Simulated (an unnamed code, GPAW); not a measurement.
# 1T-NiTe2 monolayer in an electric field, part 2 of 3

Aim: the dipole that a field along the normal induces in 1T-NiTe2 monolayer.

GPAW 26.7.0 and the unnamed code; unnamed-code plane waves; layer without images along its normal, relaxation of atoms and in-plane cell (the session's first sound run).

So far, upper work function (eV): step 3 (plane waves, PBE) 4.48.

## Step 6: In a field

run.py reads:

```python
import json
import numpy as np
from ase import Atoms
from gpaw import GPAW, PW
from gpaw.external import ConstantElectricField

slab = Atoms(
    ['Te', 'Ni', 'Te'],
    positions=[
        [1.87958, 1.08518, 9.00000],
        [0.00000, -0.00000, 10.38558],
        [-0.00000, 2.17035, 11.77115]],
    cell=[[3.75916, 0.0, -0.0], [-1.87958, 3.25553, 0.0], [-0.0, 0.0, 20.7712]],
    pbc=[True, True, False])

slab.calc = GPAW(mode=PW(400), xc='PBE', kpts={'size': (9, 9, 1), 'gamma': True},
                 occupations={'name': 'fermi-dirac', 'width': 0.05}, nbands='140%',
                 convergence={'density': 1e-05}, maxiter=200,
                 poissonsolver={'dipolelayer': 'xy'},
                 external=ConstantElectricField(-0.05, [0, 0, 1]),
                 symmetry={'tolerance': 1e-3}, txt='slab.txt')
result = {}
energy = slab.get_potential_energy()
fermi = slab.calc.get_fermi_level()
v = slab.calc.get_electrostatic_potential().mean((0, 1)) - fermi
n = slab.calc.get_pseudo_density().mean((0, 1))
L = slab.cell[2, 2]
z = np.arange(len(v)) * L / len(v)
low, high = slab.positions[:, 2].min(), slab.positions[:, 2].max()
below, above = np.interp([low - 6.8, high + 6.8], z, v)
slopes = [np.interp(x, z, np.gradient(v, z)) for x in (low - 6.8, high + 6.8)]
eps = np.array([[slab.calc.get_eigenvalues(k, s) for k in range(len(slab.calc.get_ibz_k_points()))]
                for s in range(slab.calc.get_number_of_spins())]) - fermi
top, bottom = eps[eps < 0].max(), eps[eps > 0].min()
dipole = slab.get_dipole_moment()[2]
print(f'energy {energy:.4f} eV, Fermi level {fermi:.4f} eV, dipole {dipole:.5f} e A')
print(f'potential 6.8 A off the faces, from the Fermi level: lower {below:.4f} eV, upper {above:.4f} eV')
print(f'slope of the potential there: lower {slopes[0]:.5f}, upper {slopes[1]:.5f} eV/A')
print(f'nearest levels on the mesh: {top:.4f} and {bottom:.4f} eV')
print('magnetic moment', round(slab.get_magnetic_moment(), 3))
result.update(energy=energy, fermi=fermi, dipole=dipole, below=below, above=above, slopes=slopes, edges=[top, bottom],
              z=z.tolist(), v=v.tolist(), n=n.tolist(), positions=slab.positions.tolist(),
              forces=slab.get_forces(apply_constraint=False).tolist(), moments=slab.get_magnetic_moments().tolist())
json.dump(result, open('result.json', 'w'))
```

On the command line:

```sh
> OMP_NUM_THREADS=1 OPENBLAS_NUM_THREADS=1 python run.py
```

Electrostatic potential energy of an electron (without an applied field's), less the Fermi level, planar mean against z:

```
z (Å)  electrostatic potential energy of an electron (without an applied field's), less the Fermi level, planar mean (eV)
    0                                                                                                                4.47
    1                                                                                                                4.33
    2                                                                                                                4.33
    3                                                                                                                4.33
    4                                                                                                                4.33
    5                                                                                                                4.33
    6                                                                                                                4.31
    7                                                                                                                4.08
    8                                                                                                               0.686
    9                                                                                                               -18.4
   10                                                                                                               -6.22
   11                                                                                                               -6.06
   12                                                                                                               -15.2
   13                                                                                                                2.58
   14                                                                                                                4.47
   15                                                                                                                4.60
   16                                                                                                                4.62
   17                                                                                                                4.62
   18                                                                                                                4.62
   19                                                                                                                4.62
   20                                                                                                                4.62
```

## Step 7: Field on

Edit run.py of step 6 so:

```diff
@@ -19,3 +19,3 @@
                  poissonsolver={'dipolelayer': 'xy'},
-                 external=ConstantElectricField(-0.05, [0, 0, 1]),
+                 external=ConstantElectricField(0.05, [0, 0, 1]),
                  symmetry={'tolerance': 1e-3}, txt='slab.txt')
```

Electrostatic potential energy of an electron (without an applied field's), less the Fermi level, planar mean against z:

```
z (Å)  electrostatic potential energy of an electron (without an applied field's), less the Fermi level, planar mean (eV)
  0.0                                                                                                                4.47
  0.5                                                                                                                4.62
  1.0                                                                                                                4.62
  1.5                                                                                                                4.62
  2.0                                                                                                                4.62
  2.5                                                                                                                4.62
  3.0                                                                                                                4.62
  3.5                                                                                                                4.62
  4.0                                                                                                                4.62
  4.5                                                                                                                4.62
  5.0                                                                                                                4.61
  5.5                                                                                                                4.61
  6.0                                                                                                                4.60
  6.5                                                                                                                4.54
  7.0                                                                                                                4.35
  7.5                                                                                                                3.62
  8.0                                                                                                               0.911
  8.5                                                                                                               -7.94
  9.0                                                                                                               -18.2
  9.5                                                                                                               -9.59
 10.0                                                                                                               -6.18
 10.5                                                                                                               -7.87
 11.0                                                                                                               -6.12
 11.5                                                                                                               -14.9
 12.0                                                                                                               -15.4
 12.5                                                                                                               -3.01
 13.0                                                                                                                2.34
 13.5                                                                                                                3.81
 14.0                                                                                                                4.19
 14.5                                                                                                                4.30
 15.0                                                                                                                4.32
 15.5                                                                                                                4.33
 16.0                                                                                                                4.33
 16.5                                                                                                                4.33
 17.0                                                                                                                4.33
 17.5                                                                                                                4.33
 18.0                                                                                                                4.33
 18.5                                                                                                                4.33
 19.0                                                                                                                4.33
 19.5                                                                                                                4.33
 20.0                                                                                                                4.33
 20.5                                                                                                                4.37
```

## Step 8: Field on

Edit run.py of step 7 so:

```diff
@@ -19,3 +19,3 @@
                  poissonsolver={'dipolelayer': 'xy'},
-                 external=ConstantElectricField(0.05, [0, 0, 1]),
+                 external=ConstantElectricField(0.1, [0, 0, 1]),
                  symmetry={'tolerance': 1e-3}, txt='slab.txt')
```

Electrostatic potential energy of an electron (without an applied field's), less the Fermi level, planar mean against z:

```
z (Å)  electrostatic potential energy of an electron (without an applied field's), less the Fermi level, planar mean (eV)
  0.0                                                                                                                4.48
  0.5                                                                                                                4.76
  1.0                                                                                                                4.76
  1.5                                                                                                                4.76
  2.0                                                                                                                4.76
  2.5                                                                                                                4.76
  3.0                                                                                                                4.76
  3.5                                                                                                                4.76
  4.0                                                                                                                4.76
  4.5                                                                                                                4.76
  5.0                                                                                                                4.76
  5.5                                                                                                                4.75
  6.0                                                                                                                4.74
  6.5                                                                                                                4.68
  7.0                                                                                                                4.48
  7.5                                                                                                                3.75
  8.0                                                                                                                1.02
  8.5                                                                                                               -7.84
  9.0                                                                                                               -18.2
  9.5                                                                                                               -9.54
 10.0                                                                                                               -6.16
 10.5                                                                                                               -7.88
 11.0                                                                                                               -6.15
 11.5                                                                                                               -15.0
 12.0                                                                                                               -15.5
 12.5                                                                                                               -3.12
 13.0                                                                                                                2.22
 13.5                                                                                                                3.68
 14.0                                                                                                                4.06
 14.5                                                                                                                4.16
 15.0                                                                                                                4.18
 15.5                                                                                                                4.19
 16.0                                                                                                                4.19
 16.5                                                                                                                4.19
 17.0                                                                                                                4.19
 17.5                                                                                                                4.19
 18.0                                                                                                                4.19
 18.5                                                                                                                4.19
 19.0                                                                                                                4.19
 19.5                                                                                                                4.19
 20.0                                                                                                                4.19
 20.5                                                                                                                4.27
```

The dipole is now 0.0383 e Å, against -0.0011 in the run without a field.

## Step 9: In a field

Edit run.py of step 8 so:

```diff
@@ -19,3 +19,3 @@
                  poissonsolver={'dipolelayer': 'xy'},
-                 external=ConstantElectricField(0.1, [0, 0, 1]),
+                 external=ConstantElectricField(0.2, [0, 0, 1]),
                  symmetry={'tolerance': 1e-3}, txt='slab.txt')
```

The electrostatic potential energy of an electron (without an applied field's), less the Fermi level, planar mean by z:

z (Å), electrostatic potential energy of an electron (without an applied field's), less the Fermi level, planar mean (eV) and a bar from the least value:
```
      0.0        4.5 #############################
      0.5        5.0 ##############################
      1.0        5.0 ##############################
      1.5        5.0 ##############################
      2.0        5.0 ##############################
      2.5        5.0 ##############################
      3.0        5.0 ##############################
      3.5        5.0 ##############################
      4.0        5.0 ##############################
      4.5        5.0 ##############################
      5.0        5.0 ##############################
      5.5        5.0 ##############################
      6.0        5.0 ##############################
      6.5        5.0 ##############################
      7.0        4.8 ##############################
      7.5        4.0 #############################
      8.0        1.2 #########################
      8.5       -7.7 #############
      9.0      -18.0 
      9.5       -9.5 ###########
     10.0       -6.1 ###############
     10.5       -7.9 #############
     11.0       -6.2 ###############
     11.5      -15.1 ####
     12.0      -15.6 ###
     12.5       -3.3 ###################
     13.0        2.0 ##########################
     13.5        3.4 ############################
     14.0        3.8 ############################
     14.5        3.9 ############################
     15.0        3.9 #############################
     15.5        3.9 #############################
     16.0        3.9 #############################
     16.5        3.9 #############################
     17.0        3.9 #############################
     17.5        3.9 #############################
     18.0        3.9 #############################
     18.5        3.9 #############################
     19.0        3.9 #############################
     19.5        3.9 #############################
     20.0        3.9 #############################
     20.5        4.1 #############################
```

The dipole is now 0.0766 e Å, against -0.0011 in the run without a field.

[end of part 2 of 3]

[Logs are printed without paths, hosts, clocks, repeated set-up lines and the standing remarks that a program may print on its own settings, such as how far it seeks lower states.]

[Hosts, paths, dates, database ids (printed as entryN), source tags and the programs' standing remarks are cut or masked in the printed files.]
